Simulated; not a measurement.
# GaN (honeycomb monolayer): G0W0 under other settings

A base run on GaN (honeycomb monolayer), then changed inputs.

Program: an electronic-structure code. Level of theory: G0W0 on PBE, plane waves, PAW; PAW set soft_1. Results are calculated unless marked as measured.

In doubt: GW ran without a cut-off Coulomb interaction for the vacuum (step 4), so the values of those runs are not to be relied on.

### 1. Starting point

The cell holds 2 atoms: 1 Ga and 1 N. Its edges and angles: a = 3.212 Å, b = 3.212 Å, c = 23.200 Å, α = 90.0°, β = 90.0°, γ = 120.0°. Vacuum lies along c.

Structure file:

```
Ga N
1.0
     3.21216    0.00000    0.00000
    -1.60608    2.78181    0.00000
     0.00000    0.00000   23.20000
Ga N
1 1
Direct
  0.33333 0.66667 0.50000
  0.66667 0.33333 0.50000
```

The structure was relaxed with PBE. The runs that relaxed it are not among those shown. The Coulomb interaction is cut off across the vacuum.

### 2. The base run: 6×6×1 mesh, 252 empty bands, screening to 66 eV, PAW set soft_1 files

G0W0 replaces the xc potential by the self-energy, built once from these orbitals. Only a window of levels is corrected, while the sums run over the empty bands that the input names. This step takes PAW set soft_1 files.

Contents of input.yaml:

```yaml
crystal:
  lattice:
    - [3.2121602344, 0.0, 0.0]
    - [-1.6060801172, 2.781812364, 0.0]
    - [0.0, 0.0, 23.2]
  atoms:
    - { symbol: Ga, position: [0.3333333333, 0.6666666667, 0.4999998985] }
    - { symbol: "N", position: [0.6666666667, 0.3333333333, 0.5000001015] }
  periodic: [true, true, false]
kpoints:
  mp_grid: { grid: [6, 6, 1] }
hamiltonian:
  xc: pbe
  pseudopotentials: { kind: paw, paw: { folder: soft_1 } }
scf:
  occupations: { method: fixed }
gw:
  n_empty_bands: 252
  ecut_chi: 66.0
  qp_bands: [v2, c2]
  qp_kpoints: band_edges
  screening: { model: contour_deformation }
```

Launch:

```sh
$ dft run input.yaml --threads 3 --pin off --max-ram 92160MiB --backend cuda --events-out ev --progress --plain --runs-dir out --devices 1 --max-vram 13GiB
```

Numbers of over 12 decimals in the logs are rounded to 6 here.

Log:

```text
Warning: the atoms were moved onto the symmetric positions of the space group found under crystal.symmetry.tolerance 1.0e-5 (fractional; no operation is sought that the atoms, as they stand in a round, miss by more than twice it, and no atom is moved by as much as it), and the run uses the moved positions. Before a round's move an operation carried an atom to 4.71e-6 Å from where it should land, the largest such dist [...]
GPUs: using 1 of 1 available (devices: 1).
Engine: dft, x86_64-unknown-linux-gnu
Pseudopotentials: kind: paw
Pseudopotential: Ga, paw, valence charge 13, recommended cutoff 420 eV (normal), soft_1/Ga.paw
Pseudopotential: N, paw, valence charge 5, recommended cutoff 420 eV (normal), soft_1/N.paw
Functional definition: PBE
  parameter kappa = 0.804
  parameter beta = 0.066725
  exchange = pbe_x(kappa = kappa, mu = beta*pi^2/3)
  correlation = pbe_c(beta = beta)
device memory: the entry about to start is reckoned to put 1.4 GiB on a device that reports 65.5 GiB free (of which the cap on the GPU budget leaves the run 13.0 GiB)
GPU FFT provider: cuFFT
GPU libraries: cuBLAS 13.8.2, cuFFT 12.4.0, cuSOLVER 12.3.4
Crystal: 2 atoms, lattice volume = 207.307 Å³
Basis set: ecut = 420 eV, 4085 PW (Γ)
Bands: 13, of which v1, the nominal top of the filled ones, is band 9 counted from 1 (8 counted from 0)
Symmetry: 12 space group operations
Space group: P-6m2 (ITA 187), of the structure as read, at distance tolerance 5.9e-5 Å
k-points: 7 of 36 (time reversal used)
Non-local potential: Ga, projectors of the file, l = 0: 2, l = 1: 2, l = 2: 3, l = 3: 1
Non-local potential: N, projectors of the file, l = 0: 2, l = 1: 2, l = 2: 1
PAW form: soft (Blöchl's): semilocal exchange-correlation on the pseudo side does not see the compensation charge
PAW one-centre angular grid: Ga, 590 points (default); XC on 64 Gauss nodes
PAW one-centre angular grid: N, 110 points (default); XC on 64 Gauss nodes
Initial density: superposition of atomic densities (neutral atoms: chi_scale 0, normalization atom)
Initial wavefunctions: pseudopotential atomic-orbital guess
GPU buffer pool allocated for 92160 grid points (all kernels)
GPU transforms: local potential and band sums: pruned to the plane-wave sphere, on 24×24×160
Functional: x = pbe(κ = 0.804, μ = 0.219515), c = pbe(β = 0.066725)
SCF iter   1: F=—  HF=-4170.025231 eV  |F-HF|=—  |Δ(HF+E_count)|=         —  Δρ=6.16e-2  dr2=1.02e1  ethr=3.10e-3  ⟨swp⟩=6.1  Hψ=541  notcnv=0  defer=14
preconditioner: auto → none  [insulator: Δε(μ)=4.308 eV  Ē_g=16.936 eV  n_scr=12 (ndim 8)  ℏωp=10.9 eV  f_vac=0.785  ε∞_Penn≈1.4]
SCF iter   2: F=—  HF=-4168.237213 eV  |F-HF|=—  |Δ(HF+E_count)|=    1.79e0  Δρ=4.73e-2  dr2=4.04e0  ethr=3.10e-3  ⟨swp⟩=4.0  Hψ=292  notcnv=0  defer=13
[...]
NSCF: frozen V_eff on 7 k-points
G₀W₀ screening: q 1/7
[... further progress lines ...]
SCF converged after 9 iterations
Free energy (F): -4167.207892 eV
Harris-Foulkes:  -4167.207892 eV  (|F-HF|=3.75e-9)
Internal energy: -4167.207892 eV  (E = F + TS)
E sigma→0 (E₀):  -4167.207892 eV
Fermi energy:    -5.288812 eV
--- Per-component energies (eV) ---
  E_band       = -269.251635
  E_kinetic    = 238.275751
  E_local      = -18786.078090  (includes V_loc(G=0)·N_el)
  E_nonlocal   = -55.969419
  E_hartree    = 9447.946331
  E_xc         = -121.197386
  E_vxc        = -129.215970  (∫ρ·V_xc dr)
  E_paw        = -2122.358029  (= ΣΔE_a)
  E_vpaw       = -432.158211  (= ΣTr[D̂ρ^β])
  E_aug_tail   = 0.000677  (compensation charges beyond the density's cutoff)
  E_ewald      = 7232.172273
  E_smearing   = -0.000000  (= −TS)
  E_closure    = 0.000000  (closes the sum)
  Σ components = -4167.207892   (vs F -4167.207892, Δ=0.00e0)
--- Band table (eV; the first three rows and the last of 7) ---
  k-point 0: bands = [... 5 lower, -17.7539, -7.8577, -5.5860, -5.5860, -3.1350, -0.5225 (-0.5262°), -0.1395, 0.6270]
  k-point 1: bands = [... 5 lower, -17.5980, -7.4497, -7.4313, -6.0923, -1.8854, -0.1809 (-0.1822°), 0.5099, 1.0515]
  k-point 2: bands = [... 5 lower, -17.0711, -10.0529, -6.9709, -6.3669, -0.4998, -0.0092, 1.8074, 2.2635]
  k-point 6: bands = [... 5 lower, -16.2193, -10.8377, -9.5286, -5.2888, -0.2238, 2.0916, 3.5815, 4.0502]
  ° read free of the cell's end (the report's vacuum.weakly_bound_levels)
--- G₀W₀: contour deformation, 6 samples at zero and on the imaginary axis and 3 off it, 36 q-points, 252 empty bands' worth ---
  eigenvalues of the whole cell's RPA ε∞ on this k-mesh (on a slab, of 1 + 4πα/V) = 1.1017, 1.8393, 1.8393; static W/v taken at q = 0 is 0.706144
  gw.qp_kpoints: band_edges: 7 of 7 stored k-points solved, in 1 pass; an edge of the gap read off the rows below is read off those points alone
  `?` marks the rows in doubt; gw_qp.tsv's column doubts and the gw_qp event give each row's grounds
    ik  band        ε_KS         Σx   Σc(E_QP)       V_xc       Z   E_QP_lin       E_QP  E_QP is
     0     8     -5.5860   -24.4277     2.9657   -20.6196  0.7512    -6.4490    -6.4283  root
     0     9     -5.5860   -24.4277     2.9657   -20.6196  0.7512    -6.4490    -6.4283  root
     0    10     -3.1350    -8.6511    -2.8167   -12.5193  0.8019    -2.0524    -2.0836  root
     0    11     -0.5225    -2.1958    -1.3839    -4.1241  0.8657     0.0256     0.0219  root
     1     8     -7.4313   -17.9625     3.4053   -13.4255  0.7160    -8.6230    -8.5630  root
     1     9     -6.0923   -23.7292     3.0574   -19.7998  0.7473    -6.9876    -6.9643  root
     1    10     -1.8854    -8.0642    -2.6756   -11.7716  0.7987    -0.8221    -0.8536  root
     1    11     -0.1809    -3.1506    -1.7312    -5.5892  0.8443     0.5343     0.5266  root
[...]
5    11      0.9107    -8.4946    -3.6768   -13.4483  0.7653     2.2525     2.1875  root
     6     8     -9.5286   -20.0910     3.8199   -15.2584  0.6992   -10.5929   -10.5413  root
     6     9     -5.2888   -21.0790     3.1311   -17.0921  0.7326    -6.1682    -6.1447  root
     6    10     -0.2238    -5.2340    -3.4821    -9.6547  0.7874     0.7426     0.7148  root
     6    11      2.0916    -9.4943    -4.3699   -15.3072  0.7377     3.6771     3.5347  root ?
```

Run time: 12 s. Hardware: 1 × NVIDIA H100 80GB HBM3 (shared by 6 runs) with 3 threads of AMD EPYC 7R13 (Zen 3), shared host; peak memory 1.3 GiB.

This step gave:

```yaml
bands_summed: 261
plane_waves_in_the_screening_matrix: 247
q_points_in_the_mesh: 36
g0w0_gap_on_the_mesh: 4.061 eV
k_of_the_valence_top: 0.3333, 0.3333, 0
k_of_the_conduction_bottom: 0, 0, 0
starting_gap_on_the_mesh: 2.154 eV
z_at_the_valence_top: 0.7326
z_at_the_conduction_bottom: 0.8019
least_direct_g0w0_gap_on_the_computed_points: 4.345 eV
```

The gap on the mesh goes from 2.15 eV to 4.06 eV, a correction of +1.91 eV. Between the two edge states, bare exchange in place of the xc potential would open the gap by 7.86 eV, and correlation takes back 5.95 eV.

### 3. Variant: taller cell

The cell differs from the one that the last finished run ended in (c 23.200 → 35.200 Å).

input.yaml, the sections that differ from step 2:

```yaml
crystal:
  lattice:
    - [3.2121602344, 0.0, 0.0]
    - [-1.6060801172, 2.781812364, 0.0]
    - [0.0, 0.0, 35.2]
  atoms:
    - { symbol: Ga, position: [0.3333333333, 0.6666666667, 0.4999999331] }
    - { symbol: "N", position: [0.6666666667, 0.3333333333, 0.5000000669] }
  periodic: [true, true, false]
gw:
  n_empty_bands: 382
  ecut_chi: 66.0
  qp_bands: [v2, c2]
  qp_kpoints: band_edges
  screening: { model: contour_deformation }
# kpoints, hamiltonian, scf: as in step 2
```

Log:

```text
[...]
GPUs: using 1 of 1 available (devices: 1).
[...]
GPU FFT provider: cuFFT
GPU libraries: cuBLAS 13.8.2, cuFFT 12.4.0, cuSOLVER 12.3.4
Crystal: 2 atoms, lattice volume = 314.534 Å³
Basis set: ecut = 420 eV, 6249 PW (Γ)
Bands: 13, of which v1, the nominal top of the filled ones, is band 9 counted from 1 (8 counted from 0)
Symmetry: 12 space group operations
[...]
k-points: 7 of 36 (time reversal used)
[...]
GPU buffer pool allocated for 138240 grid points (all kernels)
[...]
SCF iter   1: F=—  HF=-4170.025412 eV  |F-HF|=—  |Δ(HF+E_count)|=         —  Δρ=5.00e-2  dr2=1.02e1  ethr=3.10e-3  ⟨swp⟩=5.6  Hψ=521  notcnv=0  defer=13
[...]
SCF iter   9: F=-4167.207858 eV  HF=-4167.207858 eV  |F-HF|=2.66e-8  |Δ(HF+E_count)|=   1.07e-8  Δρ=3.45e-6  dr2=2.05e-8  ethr=5.56e-10  ⟨swp⟩=4.1  Hψ=329  notcnv=0
SCF 1 converged in 9 iterations: F = -4167.207858 eV  dr2 = 2.05e-8
[...]
NSCF: frozen V_eff on 7 k-points
[...]
G₀W₀ screening: q 1/7
[... further progress lines ...]
SCF converged after 9 iterations
Free energy (F): -4167.207858 eV
[...]
Internal energy: -4167.207858 eV  (E = F + TS)
E sigma→0 (E₀):  -4167.207858 eV
Fermi energy:    -5.288815 eV
[...]
--- Band table (eV; the first three rows and the last of 7) ---
  k-point 0: bands = [... 5 lower, -17.7541, -7.8578, -5.5860, -5.5860, -3.1350, -0.5259 (-0.5259°), -0.1660, 0.1837]
  k-point 1: bands = [... 5 lower, -17.5982, -7.4497, -7.4314, -6.0924, -1.8854, -0.1819 (-0.1819°), 0.4630, 0.6952]
  k-point 2: bands = [... 5 lower, -17.0713, -10.0530, -6.9709, -6.3669, -0.4998, -0.0092, 1.8006, 2.1663]
  k-point 6: bands = [... 5 lower, -16.2195, -10.8377, -9.5287, -5.2888, -0.2238, 2.0916, 3.5815, 4.0502]
  ° read free of the cell's end (the report's vacuum.weakly_bound_levels)
[...]
bands read: the sum over 391 bands ends inside a degenerate multiplet in 1 slot, whose members it reads at an even weight; the widest, k=0: bands 391 to 392 (counted from 1) at 1/2 each
[...]
0     8     -5.5860   -24.4277     2.9653   -20.6197  0.7511    -6.4495    -6.4287  root
     0     9     -5.5860   -24.4277     2.9653   -20.6197  0.7511    -6.4495    -6.4287  root
     0    10     -3.1350    -8.6514    -2.8161   -12.5196  0.8018    -2.0517    -2.0829  root
     0    11     -0.5259    -2.1546    -1.3615    -4.0492  0.8673     0.0107     0.0073  root
     1     8     -7.4314   -17.9625     3.4049   -13.4256  0.7160    -8.6234    -8.5634  root
     1     9     -6.0924   -23.7291     3.0566   -19.7998  0.7472    -6.9885    -6.9651  root
     1    10     -1.8854    -8.0647    -2.6753   -11.7722  0.7986    -0.8216    -0.8531  root
     1    11     -0.1819    -3.1311    -1.7215    -5.5553  0.8449     0.5283     0.5208  root
[...]
5    11      0.9106    -8.4949    -3.6771   -13.4487  0.7653     2.2523     2.1874  root
     6     8     -9.5287   -20.0910     3.8182   -15.2585  0.6991   -10.5948   -10.5430  root
     6     9     -5.2888   -21.0789     3.1302   -17.0920  0.7325    -6.1692    -6.1456  root
     6    10     -0.2238    -5.2341    -3.4824    -9.6547  0.7873     0.7422     0.7144  root
     6    11      2.0916    -9.4945    -4.3701   -15.3074  0.7376     3.6767     3.5344  root ?
```

It took 22 s on 1 × NVIDIA H100 80GB HBM3 (shared by 6 runs) with 3 threads; peak memory 1.7 GiB.

The G0W0 gap on the mesh is 4.063 eV.

Against the base:

```
        setting  base  variant
    empty bands   252      382
cell height (Å)  23.2     35.2
```

```
                                    quantity  variant   base
                    starting gap on the mesh    2.154  2.154
                        G0W0 gap on the mesh    4.063  4.061
least direct G0W0 gap on the computed points    4.346  4.345
                        Z at the valence top    0.733  0.733
                  Z at the conduction bottom    0.802  0.802
```

### 4. Variant: repeated sheets, Coulomb interaction not cut

The cell differs from the one that the last finished run ended in (c 35.200 → 8.000 Å).

input.yaml, the sections that differ from step 3:

```yaml
crystal:
  lattice:
    - [3.2121602344, 0.0, 0.0]
    - [-1.6060801172, 2.781812364, 0.0]
    - [0.0, 0.0, 8.0]
  atoms:
    - { symbol: Ga, position: [0.3333333333, 0.6666666667, 0.4999997057] }
    - { symbol: "N", position: [0.6666666667, 0.3333333333, 0.5000002943] }
  periodic: [true, true, true]
gw:
  n_empty_bands: 87
  ecut_chi: 66.0
  qp_bands: [v2, c2]
  qp_kpoints: band_edges
  screening: { model: contour_deformation }
# kpoints, hamiltonian, scf: as in step 3
```

Log:

```text
[...]
GPUs: using 1 of 1 available (devices: 1).
[...]
GPU FFT provider: cuFFT
GPU libraries: cuBLAS 13.8.2, cuFFT 12.4.0, cuSOLVER 12.3.4
Crystal: 2 atoms, lattice volume = 71.485 Å³
Basis set: ecut = 420 eV, 1419 PW (Γ)
Bands: 13, of which v1, the nominal top of the filled ones, is band 9 counted from 1 (8 counted from 0)
Symmetry: 12 space group operations
[...]
k-points: 7 of 36 (time reversal used)
[...]
GPU buffer pool allocated for 31104 grid points (all kernels)
[...]
SCF iter   1: F=—  HF=-4170.025555 eV  |F-HF|=—  |Δ(HF+E_count)|=         —  Δρ=1.05e-1  dr2=1.02e1  ethr=3.10e-3  ⟨swp⟩=4.9  Hψ=443  notcnv=0  defer=13
[...]
SCF iter   9: F=-4167.204029 eV  HF=-4167.204029 eV  |F-HF|=9.31e-10  |Δ(HF+E_count)|=   2.91e-8  Δρ=1.49e-6  dr2=1.36e-9  ethr=5.56e-10  ⟨swp⟩=2.3  Hψ=210  notcnv=0
SCF 1 converged in 9 iterations: F = -4167.204029 eV  dr2 = 1.36e-9
[...]
G₀W₀ screening: q 1/7
[... further progress lines ...]
[...]
SCF converged after 9 iterations
Free energy (F): -4167.204029 eV
[...]
Internal energy: -4167.204029 eV  (E = F + TS)
E sigma→0 (E₀):  -4167.204029 eV
Fermi energy:    -0.601759 eV
[...]
--- Band table (eV; the first three rows and the last of 7) ---
  k-point 0: bands = [... 5 lower, -13.0680, -3.1692, -0.8989, -0.8989, 1.4867, 4.4607, 5.1277, 9.6653]
  k-point 1: bands = [... 5 lower, -12.9120, -2.7636, -2.7429, -1.4053, 2.6917, 5.1706, 5.2310, 8.9597]
  k-point 2: bands = [... 5 lower, -12.3848, -5.3669, -2.2840, -1.6793, 4.1068, 4.7922, 6.3199, 8.5494]
  k-point 6: bands = [... 5 lower, -11.5326, -6.1518, -4.8424, -0.6018, 4.4713, 6.7504, 8.3886, 8.6291]
[...]
0     8     -0.8989   -24.3586     3.0603   -20.6190  0.7496    -1.5901    -1.5781  root
     0     9     -0.8989   -24.3586     3.0603   -20.6190  0.7496    -1.5901    -1.5781  root
     0    10      1.4867    -8.2875    -2.8231   -11.9738  0.8019     2.3677     2.3499  root
     0    11      4.4607    -2.8768    -2.1182    -5.4290  0.8508     4.8987     4.8947  root
     1     8     -2.7429   -18.0815     3.6343   -13.4468  0.7092    -3.7850    -3.7434  root
     1     9     -1.4053   -23.6721     3.1616   -19.7990  0.7455    -2.1307    -2.1168  root
     1    10      2.6917    -7.3752    -2.6770   -10.8578  0.7998     3.5141     3.4973  root
     1    11      5.1706    -5.7539    -3.0179    -9.7227  0.7789     6.1515     6.1215  root
[...]
6     8     -4.8424   -20.1018     3.9726   -15.2570  0.6945    -5.7471    -5.7145  root
     6     9     -0.6018   -21.0846     3.2863   -17.0938  0.7299    -1.3206    -1.3062  root
     6    10      4.4713    -5.2710    -3.6362    -9.7105  0.7818     5.2924     5.2746  root
     6    11      6.7504    -9.3347    -4.4055   -15.0574  0.7223     8.1368     8.0675  root
```

The job ended after 9.4 s (1 × NVIDIA H100 80GB HBM3 (shared by 6 runs) with 3 threads; peak memory 1 GiB; 6.6 s of CPU time).

Against the base:

```
        setting               base  variant
    empty bands                252       87
cell height (Å)               23.2      8.0
Coulomb cut-off  across the vacuum     none
```

```
                                    quantity  variant   base
                    starting gap on the mesh    2.088  2.154
                        G0W0 gap on the mesh    3.656  4.061
least direct G0W0 gap on the computed points    3.928  4.345
                        Z at the valence top    0.730  0.733
                  Z at the conduction bottom    0.802  0.802
```

### 5. What came out

* base: 4.06 eV, 12 s
* taller cell: 4.06 eV, 22 s
* repeated sheets, Coulomb interaction not cut: 3.66 eV, 9.4 s

Taller cell: the gap moves by +0.002 eV. The variant differs from the base in empty bands and cell height together, so the change can't be laid to one of them. Repeated sheets, Coulomb interaction not cut: the gap moves by −0.40 eV; such settings are too crude to quote. The variant differs from the base in empty bands, cell height and Coulomb cut-off together, so the change can't be laid to one of them. All runs here use a coarse mesh and modest cutoffs; they test settings and are not final values. The mesh in the plane is coarse for a sheet; gap and any exciton binding can still move on denser ones. The many-body steps are scalar-relativistic: spin-orbit coupling is not in them.

[Paths, hosts, dates, memory and timing lines, banners, echoed tables and standing remarks are left out of the program output.]

[Logs are printed without paths, hosts, clocks, repeated set-up lines and the standing remarks that a program may print on its own settings, such as how far it seeks lower states.]

[Runs of the session that timed out or met a known fault of the program may be left out.]

[Cells called generated may have been cut or substituted from an entry of the Crystallography Open Database or the Materials Project.]

[Hosts, paths, dates, database ids (printed as entryN), source tags and the programs' standing remarks are cut or masked in the printed files.]
